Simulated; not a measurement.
# Sc on Cr(100): change of the work function

Wanted: Δφ(θ) for Sc/Cr(100), starting from the hollow site.

Main program and level: unnamed code; plane-wave DFT, PBE, built-in PAW.

### 1. Starting point

The cell holds 5 atoms: 5 Cr. Cell: a = 2.880 Å, b = 2.880 Å, c = 23.760 Å, α = 90.0°, β = 90.0°, γ = 90.0°. Vacuum lies along c.

### 2. The clean slab

The bare slab comes first, as the zero from which every change is counted. The two lowest layers are held at bulk places and the upper ones relax. The dipole correction removes the false field that a one-sided slab makes across the periodic vacuum, so each face gets a flat vacuum level of its own.

File input.yaml:

```yaml
crystal:
  lattice:
    - [2.88, 0.0, 0.0]
    - [0.0, 2.88, 0.0]
    - [0.0, 0.0, 23.76]
  atoms:
    - { symbol: Cr, position: [0.0, 0.0, 0.3787878788], spin: 2.0 }
    - { symbol: Cr, position: [0.5, 0.5, 0.4393939394], spin: -2.0 }
    - { symbol: Cr, position: [0.0, 0.0, 0.5], spin: 2.0 }
    - { symbol: Cr, position: [0.5, 0.5, 0.5606060606], spin: -2.0 }
    - { symbol: Cr, position: [0.0, 0.0, 0.6212121212], spin: 2.0 }
magnetization:
  spin_polarized: true
kpoints:
  mp_grid: { grid: [10, 10, 1] }
hamiltonian:
  xc: pbe
scf:
  occupations: { method: fermi_dirac, width: 0.1 }
  convergence: { dr2_threshold: 1.0e-08 }
efield:
  axis: 3
  dipole_correction: true
  ramp_position: 0.97
  ramp_width: 0.06
relax:
  f_tol: 0.02
  max_steps: 60
  constraints: [{ sites: [0, 1] }]
output:
  write_potential: true
  write_density: true
  volumetric_format: npy
```

The run is started by

```
$ dft run input.yaml --threads 4 --pin off --max-ram 12288MiB --backend cpu --events-out ev --progress --plain --runs-dir out
```

Numbers of over 12 decimals in the logs are rounded to 6 here.

The program printed:

```text
Engine: dft, x86_64-unknown-linux-gnu
Pseudopotentials: kind: paw
Pseudopotential: Cr, paw, valence charge 14, recommended cutoff 420 eV (normal), Cr.paw
Functional definition: PBE
  parameter kappa = 0.804
  parameter beta = 0.066725
  exchange = pbe_x(kappa = kappa, mu = beta*pi^2/3)
  correlation = pbe_c(beta = beta)
Crystal: 5 atoms, lattice volume = 197.075 Å³
Basis set: ecut = 420 eV, 3843 PW (Γ), exchange–correlation on 40×40×320 points (8 copies of the dense FFT grid, shifted against one another)
Bands: 48, of which v1, the nominal top of the filled ones, is band 35 counted from 1 (34 counted from 0)
Symmetry: 8 space group operations
k-points: 21 of 100
Non-local potential: Cr, projectors of the file, l = 0: 3, l = 1: 2, l = 2: 3, l = 3: 1
PAW form: soft (Blöchl's): semilocal exchange-correlation on the pseudo side does not see the compensation charge
PAW one-centre angular grid: Cr, 590 points (default); XC on 64 Gauss nodes
Initial density: superposition of atomic densities (neutral atoms: chi_scale 0, normalization atom)
Starting moments: Σ|m| = 10 μB on 5 of 5 sites
Initial wavefunctions: pseudopotential atomic-orbital guess
Functional: x = pbe(κ = 0.804, μ = 0.219515), c = pbe(β = 0.066725)
SCF iter   1: F=—  HF=-16894.794886 eV  |F-HF|=—  |Δ(HF+E_count)|=         —  Δρ=6.11e-2 (↑5.53e-2 ↓6.11e-2)  dr2=3.33e1  dr2_m=4.80e-1  M=2.518 μB ∫|m|=7.868 μB  β_m=1.00  ethr=3.10e-3  p=0.000 e·Å  D=2.18e-13 V/Å  ΔV_dip=-0.00 eV  dr2_dipole=1.97e-8  V_vac-E_F(+/−)=6.15/6.15 eV  ⟨swp⟩=10.0  Hψ=9649  notcnv=0
Mixer restart at iter 1: flushing history
efield: sawtooth ramp at fractional position 0.9700 (set: `efield.ramp_position`, or a place that a band, a saddle search or an elastic batch's reference lends), width 0.0600; the density the first Hamiltonian is built on has a dipole p = 0.000 e·Å; the dipole correction subtracts the counter field D = 2.18e-13 V/Å, which shifts the + side's vacuum level by -0.00 eV against the − side's; the planar-averaged density in the ramp window peaks in size at 2.0e-6 e/Å³
preconditioner: auto → LDOS  [metal: Δε(μ)=0.010 eV  Ē_g=4.706 eV  σ=0.100 eV  W_gap=0.02  n_scr=36 (ndim 8)  ℏωp=14.5 eV  f_vac=0.603  D(μ)=3.80/eV (n_scr^D=14)]
spin=Collinear: LDOS preconditioning applied to the charge; magnetization (m = ρ↑ − ρ↓) channel mixes plain (no charge-response kernel on spin).
SCF iter   2: F=—  HF=-16885.953142 eV  |F-HF|=—  |Δ(HF+E_count)|=    8.84e0  Δρ=2.42e-2 (↑1.67e-2 ↓2.42e-2)  dr2=5.19e0  dr2_m=1.71e-1  M=2.795 μB ∫|m|=8.579 μB  β_m=0.35  ethr=3.10e-3  p=0.000 e·Å  D=1.38e-5 V/Å  ΔV_dip=-0.00 eV  dr2_dipole=1.64e-7  V_vac-E_F(+/−)=5.15/5.15 eV  ⟨swp⟩=3.2  Hψ=5263  notcnv=0
density mixer auto → msr1: a metal under ldos (density of states about μ 2.49 of a free-electron gas's, 36 screened modes)
SCF iter   3: F=—  HF=-16885.136835 eV  |F-HF|=—  |Δ(HF+E_count)|=   8.16e-1  Δρ=1.57e-2 (↑1.24e-2 ↓1.57e-2)  dr2=4.85e-1  dr2_m=2.50e-1  M=3.002 μB ∫|m|=8.866 μB  β_m=0.60  ethr=3.10e-3  p=0.000 e·Å  D=1.30e-5 V/Å  ΔV_dip=-0.00 eV  dr2_dipole=9.56e-8  V_vac-E_F(+/−)=4.47/4.47 eV  ⟨swp⟩=2.3  Hψ=3448  notcnv=0
SCF iter   4: F=—  HF=-16885.306260 eV  |F-HF|=—  |Δ(HF+E_count)|=   1.69e-1  Δρ=6.58e-3 (↑6.58e-3 ↓6.58e-3)  dr2=1.60e-2  dr2_m=7.43e-2  M=3.350 μB ∫|m|=9.163 μB  β_m=0.80  ethr=6.93e-4  p=0.000 e·Å  D=6.88e-6 V/Å  ΔV_dip=-0.00 eV  dr2_dipole=1.25e-9  V_vac-E_F(+/−)=3.99/3.99 eV  ⟨swp⟩=3.2  Hψ=3500  notcnv=0
SCF iter   5: F=—  HF=-16885.615225 eV  |F-HF|=—  |Δ(HF+E_count)|=         —  Δρ=1.84e-2 (↑1.84e-2 ↓1.35e-2)  dr2=9.77e-2  dr2_m=4.46e-1  M=4.006 μB ∫|m|=10.555 μB  β_m=0.80  ethr=2.28e-5  p=-0.000 e·Å  D=-1.24e-6 V/Å  ΔV_dip=0.00 eV  dr2_dipole=5.53e-9  V_vac-E_F(+/−)=3.84/3.84 eV  ⟨swp⟩=3.0  Hψ=4743  notcnv=0
SCF iter   6: F=—  HF=-16885.536674 eV  |F-HF|=—  |Δ(HF+E_count)|=   7.86e-2  Δρ=5.91e-3 (↑4.39e-3 ↓5.91e-3)  dr2=7.20e-2  dr2_m=3.26e-2  M=4.129 μB ∫|m|=11.015 μB  β_m=0.79  ethr=2.28e-5  p=-0.000 e·Å  D=-9.67e-6 V/Å  ΔV_dip=0.00 eV  dr2_dipole=2.77e-9  V_vac-E_F(+/−)=3.61/3.61 eV  ⟨swp⟩=2.9  Hψ=4537  notcnv=0
SCF iter   7: F=—  HF=-16885.522843 eV  |F-HF|=—  |Δ(HF+E_count)|=   1.38e-2  Δρ=1.44e-3 (↑1.44e-3 ↓8.53e-4)  dr2=4.39e-3  dr2_m=1.66e-3  M=4.055 μB ∫|m|=10.786 μB  β_m=0.79  ethr=2.28e-5  p=-0.000 e·Å  D=-2.96e-6 V/Å  ΔV_dip=0.00 eV  dr2_dipole=9.20e-10  V_vac-E_F(+/−)=3.72/3.72 eV  ⟨swp⟩=2.2  Hψ=4160  notcnv=0  defer=1
SCF iter   8: F=—  HF=-16885.523239 eV  |F-HF|=—  |Δ(HF+E_count)|=   3.96e-4  Δρ=6.69e-4 (↑4.89e-4 ↓6.69e-4)  dr2=7.21e-4  dr2_m=4.47e-4  M=4.055 μB ∫|m|=10.760 μB  β_m=0.81  ethr=6.27e-6  p=-0.000 e·Å  D=-2.35e-6 V/Å  ΔV_dip=0.00 eV  dr2_dipole=1.64e-10  V_vac-E_F(+/−)=3.72/3.72 eV  ⟨swp⟩=2.6  Hψ=3635  notcnv=0  defer=1
SCF iter   9: F=—  HF=-16885.523259 eV  |F-HF|=—  |Δ(HF+E_count)|=   1.99e-5  Δρ=3.58e-4 (↑3.58e-4 ↓1.90e-4)  dr2=1.91e-4  dr2_m=1.04e-4  M=4.059 μB ∫|m|=10.779 μB  β_m=0.80  ethr=1.03e-6  p=-0.000 e·Å  D=-8.31e-7 V/Å  ΔV_dip=0.00 eV  dr2_dipole=6.38e-14  V_vac-E_F(+/−)=3.71/3.71 eV  ⟨swp⟩=2.7  Hψ=3426  notcnv=0  defer=1
SCF iter  10: F=—  HF=-16885.523253 eV  |F-HF|=—  |Δ(HF+E_count)|=   5.89e-6  Δρ=9.26e-5 (↑9.25e-5 ↓9.26e-5)  dr2=1.84e-5  dr2_m=1.08e-5  M=4.063 μB ∫|m|=10.792 μB  β_m=0.69  ethr=2.72e-7  p=-0.000 e·Å  D=-4.15e-7 V/Å  ΔV_dip=0.00 eV  dr2_dipole=9.72e-13  V_vac-E_F(+/−)=3.70/3.70 eV  ⟨swp⟩=2.2  Hψ=3455  notcnv=0  defer=1
SCF iter  11: F=—  HF=-16885.523248 eV  |F-HF|=—  |Δ(HF+E_count)|=   4.75e-6  Δρ=4.53e-5 (↑4.08e-5 ↓4.53e-5)  dr2=1.77e-6  dr2_m=2.86e-6  M=4.063 μB ∫|m|=10.793 μB  β_m=0.75  ethr=2.63e-8  p=-0.000 e·Å  D=-2.62e-7 V/Å  ΔV_dip=0.00 eV  dr2_dipole=1.51e-11  V_vac-E_F(+/−)=3.70/3.70 eV  ⟨swp⟩=3.6  Hψ=4243  notcnv=0  defer=1
SCF iter  12: F=—  HF=-16885.523248 eV  |F-HF|=—  |Δ(HF+E_count)|=   3.51e-7  Δρ=1.09e-5 (↑8.41e-6 ↓1.09e-5)  dr2=1.22e-7  dr2_m=1.48e-7  M=4.063 μB ∫|m|=10.793 μB  β_m=0.87  ethr=2.52e-9  p=-0.000 e·Å  D=-1.59e-7 V/Å  ΔV_dip=0.00 eV  dr2_dipole=1.12e-12  V_vac-E_F(+/−)=3.70/3.70 eV  ⟨swp⟩=3.1  Hψ=4172  notcnv=0  defer=1
SCF iter  13: F=—  HF=-16885.523249 eV  |F-HF|=—  |Δ(HF+E_count)|=   1.67e-7  Δρ=4.05e-6 (↑4.05e-6 ↓2.80e-6)  dr2=2.26e-8  dr2_m=1.51e-8  M=4.063 μB ∫|m|=10.794 μB  β_m=0.82  ethr=1.74e-10  p=-0.000 e·Å  D=-4.36e-8 V/Å  ΔV_dip=0.00 eV  dr2_dipole=5.76e-12  V_vac-E_F(+/−)=3.70/3.70 eV  ⟨swp⟩=3.6  Hψ=4142  notcnv=0  defer=1
[...]
efield: sawtooth ramp at fractional position 0.9700 (set: `efield.ramp_position`, or a place that a band, a saddle search or an elastic batch's reference lends), width 0.0600; the density the first Hamiltonian is built on has a dipole p = -0.000 e·Å; the dipole correction subtracts the counter field D = -2.42e-4 V/Å, which shifts the + side's vacuum level by +0.01 eV against the − side's; the planar-averaged density in the ramp window peaks in size at 4.9e-6 e/Å³
preconditioner: auto → LDOS  [metal: Δε(μ)=0.036 eV  Ē_g=3.870 eV  σ=0.100 eV  W_gap=0.09  n_scr=12 (ndim 8)  ℏωp=14.5 eV  f_vac=0.615  D(μ)=3.53/eV (n_scr^D=12)]
spin=Collinear: LDOS preconditioning applied to the charge; magnetization (m = ρ↑ − ρ↓) channel mixes plain (no charge-response kernel on spin).
SCF iter   2: F=—  HF=-16885.546022 eV  |F-HF|=—  |Δ(HF+E_count)|=   6.01e-5  Δρ=2.93e-4 (↑2.93e-4 ↓2.70e-4)  dr2=5.06e-4  dr2_m=6.55e-5  M=3.990 μB ∫|m|=10.476 μB  β_m=0.41  ethr=1.21e-6  p=-0.000 e·Å  D=-2.45e-4 V/Å  ΔV_dip=0.01 eV  dr2_dipole=1.15e-4  V_vac-E_F(+/−)=3.70/3.70 eV  ⟨swp⟩=2.0  Hψ=2828  notcnv=0  defer=1
density mixer auto → msr1: a metal under ldos (density of states about μ 2.11 of a free-electron gas's, 36 screened modes)
SCF iter   3: F=—  HF=-16885.545898 eV  |F-HF|=—  |Δ(HF+E_count)|=   1.23e-4  Δρ=1.70e-4 (↑1.57e-4 ↓1.70e-4)  dr2=9.82e-5  dr2_m=3.66e-5  M=3.990 μB ∫|m|=10.480 μB  β_m=0.59  ethr=7.23e-7  p=-0.000 e·Å  D=-3.02e-4 V/Å  ΔV_dip=0.01 eV  dr2_dipole=2.89e-5  V_vac-E_F(+/−)=3.70/3.69 eV  ⟨swp⟩=1.9  Hψ=2311  notcnv=0  defer=1
SCF iter   4: F=—  HF=-16885.545955 eV  |F-HF|=—  |Δ(HF+E_count)|=   5.69e-5  Δρ=6.87e-5 (↑6.87e-5 ↓6.01e-5)  dr2=1.16e-5  dr2_m=5.50e-6  M=3.988 μB ∫|m|=10.469 μB  β_m=0.67  ethr=1.40e-7  p=-0.000 e·Å  D=-2.94e-4 V/Å  ΔV_dip=0.01 eV  dr2_dipole=2.72e-6  V_vac-E_F(+/−)=3.70/3.69 eV  ⟨swp⟩=2.0  Hψ=2682  notcnv=0  defer=1
SCF iter   5: F=—  HF=-16885.545960 eV  |F-HF|=—  |Δ(HF+E_count)|=   5.23e-6  Δρ=5.20e-5 (↑4.68e-5 ↓5.20e-5)  dr2=5.97e-6  dr2_m=3.03e-6  M=3.988 μB ∫|m|=10.463 μB  β_m=0.62  ethr=1.66e-8  p=-0.000 e·Å  D=-2.81e-4 V/Å  ΔV_dip=0.01 eV  dr2_dipole=5.52e-8  V_vac-E_F(+/−)=3.70/3.69 eV  ⟨swp⟩=3.2  Hψ=4059  notcnv=0  defer=1
SCF iter   6: F=—  HF=-16885.545962 eV  |F-HF|=—  |Δ(HF+E_count)|=   1.30e-6  Δρ=7.02e-6 (↑7.02e-6 ↓5.11e-6)  dr2=2.69e-7  dr2_m=4.10e-8  M=3.988 μB ∫|m|=10.463 μB  β_m=0.67  ethr=8.53e-9  p=-0.000 e·Å  D=-2.55e-4 V/Å  ΔV_dip=0.01 eV  dr2_dipole=2.57e-8  V_vac-E_F(+/−)=3.70/3.69 eV  ⟨swp⟩=2.5  Hψ=3436  notcnv=0  defer=1
SCF iter   7: F=—  HF=-16885.545962 eV  |F-HF|=—  |Δ(HF+E_count)|=   2.87e-7  Δρ=5.43e-6 (↑5.43e-6 ↓4.27e-6)  dr2=1.18e-7  dr2_m=2.64e-8  M=3.987 μB ∫|m|=10.463 μB  β_m=0.58  ethr=3.84e-10  p=-0.000 e·Å  D=-2.42e-4 V/Å  ΔV_dip=0.01 eV  dr2_dipole=1.69e-8  V_vac-E_F(+/−)=3.70/3.69 eV  ⟨swp⟩=3.2  Hψ=4155  notcnv=0  defer=1
SCF iter   8: F=—  HF=-16885.545962 eV  |F-HF|=—  |Δ(HF+E_count)|=  4.51e-10  Δρ=1.84e-6 (↑1.78e-6 ↓1.84e-6)  dr2=1.85e-8  dr2_m=4.66e-9  M=3.987 μB ∫|m|=10.463 μB  β_m=0.76  ethr=1.68e-10  p=-0.000 e·Å  D=-2.39e-4 V/Å  ΔV_dip=0.01 eV  dr2_dipole=5.24e-9  V_vac-E_F(+/−)=3.70/3.69 eV  ⟨swp⟩=2.7  Hψ=3116  notcnv=0  defer=1
SCF iter   9: F=—  HF=-16885.545962 eV  |F-HF|=—  |Δ(HF+E_count)|=   2.02e-8  Δρ=7.28e-7 (↑7.28e-7 ↓6.13e-7)  dr2=2.85e-9  dr2_m=6.01e-10  M=3.987 μB ∫|m|=10.462 μB  β_m=0.76  ethr=2.64e-11  p=-0.000 e·Å  D=-2.33e-4 V/Å  ΔV_dip=0.01 eV  dr2_dipole=1.41e-11  V_vac-E_F(+/−)=3.70/3.69 eV  ⟨swp⟩=2.8  Hψ=3547  notcnv=0  defer=1
SCF iter  10: F=-16885.545962 eV  HF=-16885.545962 eV  |F-HF|=2.38e-9  |Δ(HF+E_count)|=   3.55e-9  Δρ=5.62e-7 (↑5.62e-7 ↓4.02e-7)  dr2=2.36e-9  dr2_m=8.83e-11  M=3.987 μB ∫|m|=10.462 μB  ethr=4.07e-12  p=-0.000 e·Å  D=-2.31e-4 V/Å  ΔV_dip=0.01 eV  dr2_dipole=2.47e-10  V_vac-E_F(+/−)=3.70/3.69 eV  ⟨swp⟩=5.1  Hψ=10980  notcnv=0
SCF 4 converged in 10 iterations: F = -16885.545962 eV  dr2 = 2.36e-9
relax step   4: F+E_penalty+E_count = -16885.54596194 eV  Δ(F+E_penalty+E_count) = -2.387e-5 eV  max|allowed force component| = 1.565e-2 eV/Å  Δτ_max = 0.0098 Å  (10 SCF iters, accepted)
NSCF: frozen V_eff on 21 k-points
the band table was solved once a step of the walk had ended and its energy, with any forces and stress, was formed, with the checks that follow a solve (8683 applications of the Hamiltonian). They found nothing against the state; the energy, forces and stress were not computed again (output.eigenvalues in the input reference)
WARN: The output density's exchange-correlation potential varies sharply where the density is thin. Do not read a vacuum level from v_tot or v_xc, or from such a field of the output density. On a cell that repeats whose density bears no net charge and no dipole along the vacuum's axis use v_es (v_loc + v_h of the components); under efield.dipole_correction with no amplitude use v_es + v_field, which holds any externa [...]
SCF converged after 10 iterations
Magnetization: 3.9875 μB (36.9937 up, 33.0063 down)
Absolute magnetization: 10.4625 μB (∫|ρ↑−ρ↓|, with the PAW one-centre terms)
Spin contamination: 1.7665 ħ² per cell (⟨S²⟩ above its minimum at these occupations)
Per-site moments (μB) at R_I (Å): [(2.595090, 1.028838), (-1.525912, 1.027311), (1.284384, 1.027311), (-1.434136, 1.006619), (2.380921, 1.006619)]
Free energy (F): -16885.545962 eV
Harris-Foulkes:  -16885.545962 eV  (|F-HF|=2.38e-9)
Internal energy: -16885.426695 eV  (E = F + TS)
E sigma→0 (E₀):  -16885.486329 eV
Entropy (-TS):   -0.119266 eV (-23.853 meV/atom)
Fermi energy:    3.234642 eV
Dipole field:    D = -0.000252 V/Å  (p = -0.000274 e·Å, saw-weighted, corrected)
Work function:   Φ+ = 3.6970 eV   Φ− = 3.6910 eV
Levels:          The Fermi level and band energies are counted from a zero that moves with the ramp; work functions are not
--- Per-component energies (eV) ---
  E_band       = -1833.795799
  E_kinetic    = 1711.583399
  E_local      = -110299.446476  (includes V_loc(G=0)·N_el)
  E_nonlocal   = 404.572999
  E_hartree    = 54222.511804
  E_xc         = -694.875455
  E_vxc        = -885.953769  (∫ρ·V_xc dr)
  E_paw        = -5983.212678  (= ΣΔE_a)
  E_vpaw       = -1209.577770  (= ΣTr[D̂ρ^β])
  E_aug_tail   = 0.001857  (compensation charges beyond the density's cutoff)
  E_efield     = 0.000000  (sawtooth field / dipole correction)
  E_vefield    = -0.000117  (∫n·V_field dr)
  E_ewald      = 43753.437855
  E_smearing   = -0.119266  (= −TS)
  E_closure    = -0.000000  (closes the sum)
  Σ components = -16885.545962   (vs F -16885.545962, Δ=0.00e0)
--- Forces (eV/Å), atoms counted from 1 ---
  atom   1  Cr     0.00000000    -0.00000000     0.42388977
  atom   2  Cr    -0.00000000     0.00000000    -0.40845595
  atom   3  Cr     0.00000000     0.00000000     0.00799863
  atom   4  Cr    -0.00000000    -0.00000000    -0.01565236
  atom   5  Cr    -0.00000000     0.00000000    -0.00774761
  max |Σ_I F_I| component: 3.25e-5 eV/Å
--- Band table (eV; the first three rows and the last of 42) ---
  k-point 0 ↑: bands = [... 31 lower, 2.3117, 2.3389, 2.3389, 2.3622, 2.3622, 2.5299, 2.8701, 3.2062, ... 9 higher]
  k-point 1 ↑: bands = [... 31 lower, 2.1608, 2.3056, 2.3634, 2.5921, 2.6020, 2.7398, 2.9444, 3.0241, ... 9 higher]
  k-point 2 ↑: bands = [... 31 lower, 1.8912, 2.2487, 2.3215, 2.3983, 2.7837, 2.9648, 2.9778, 3.2320, ... 9 higher]
  k-point 20 ↓: bands = [... 31 lower, 3.1139, 3.1139, 4.2078, 4.2353, 4.4458, 4.4934, 4.7824, 5.3131, ... 9 higher]
--- Relaxed structure (4 steps of the walk, 4 accepted, 0 SCFs on fresh bases) ---
  F+E_penalty+E_count = -16885.54596194 eV   max|allowed force component| = 1.565e-2 eV/Å
  atoms:
    - { symbol: Cr, position: [0.0, 0.0, 0.378788] }
    - { symbol: Cr, position: [0.500000, 0.500000, 0.439394] }
    - { symbol: Cr, position: [-4.33143968980722e-19, 0, 0.499730] }
    - { symbol: Cr, position: [0.500000, 0.500000, 0.562053] }
    - { symbol: Cr, position: [-4.120289959769558e-18, 0, 0.618642] }
```

Run time: 42 s. Hardware: 4 threads of Intel Xeon Platinum 8124M at 3.00GHz (Skylake/Cascade Lake), shared host; peak memory 0.76 GiB.

The steps of the relaxation:

| step | energy less that of the first step (eV) | largest force component (eV/Å) |
| --- | --- | --- |
| 1 | 0.0000 | 0.5129 |
| 2 | -0.0151 | 0.3112 |
| 3 | -0.0227 | 0.0241 |
| 4 | -0.0227 | 0.0157 |

The run keeps the 8 symmetry operations that it works with, so distortions that break them were not tested.

The atoms that moved most (Å):

| atom | dx | dy | dz | length |
| --- | --- | --- | --- | --- |
| Cr5 | 0.000 | 0.000 | -0.061 | 0.061 |
| Cr4 | 0.000 | 0.000 | 0.034 | 0.034 |
| Cr3 | 0.000 | 0.000 | -0.006 | 0.006 |

Numbers from this step:

- energy at zero smearing: -16885.4863 eV
- total moment: 3.987 μB
- site moments: 2.595, -1.526, 1.284, -1.434, 2.381 μB
- work function, upper face: 3.697 eV
- dipole along the normal: -2.74e-4 e·Å

Running mean over 1.44 Å of the planar mean; the ramp of the sawtooth is left out. The electron's electrostatic potential energy less the Fermi level by z:

| z (Å) | electron's electrostatic potential energy less the Fermi level (eV) |
| --- | --- |
| 3.0 | 3.69 |
| 3.5 | 3.69 |
| 4.0 | 3.69 |
| 4.5 | 3.69 |
| 5.0 | 3.68 |
| 5.5 | 3.67 |
| 6.0 | 3.62 |
| 6.5 | 3.49 |
| 7.0 | 3.11 |
| 7.5 | 1.93 |
| 8.0 | -1.38 |
| 8.5 | -5.88 |
| 9.0 | -8.94 |
| 9.5 | -9.69 |
| 10.0 | -9.83 |
| 10.5 | -9.90 |
| 11.0 | -9.93 |
| 11.5 | -9.86 |
| 12.0 | -9.66 |
| 12.5 | -9.52 |
| 13.0 | -9.70 |
| 13.5 | -10.4 |
| 14.0 | -10.6 |
| 14.5 | -10.0 |
| 15.0 | -7.53 |
| 15.5 | -3.15 |
| 16.0 | 0.946 |
| 16.5 | 2.82 |
| 17.0 | 3.40 |
| 17.5 | 3.60 |
| 18.0 | 3.66 |
| 18.5 | 3.69 |
| 19.0 | 3.69 |
| 19.5 | 3.70 |
| 20.0 | 3.70 |
| 20.5 | 3.70 |

Site moment by atom:

| atom | site moment (μB) |
| --- | --- |
| Cr1 | 2.60 |
| Cr2 | -1.53 |
| Cr3 | 1.28 |
| Cr4 | -1.43 |
| Cr5 | 2.38 |

The relaxation took 4 steps and lowered the energy by 0.023 eV; the largest force on the free atoms ends at 0.016 eV/Å.

The work function of the upper face is 3.70 eV.

[end of part 1 of 6]

[Logs are printed without paths, hosts, clocks, repeated set-up lines and the standing remarks that a program may print on its own settings, such as how far it seeks lower states.]

[Hosts, paths, dates, database ids (printed as entryN), source tags and the programs' standing remarks are cut or masked in the printed files.]

[Maps of the electrostatic potential energy from the program leave out the sawtooth potential of an applied field or a dipole correction, so their vacuum need not be flat; planar profiles and work functions include it.]
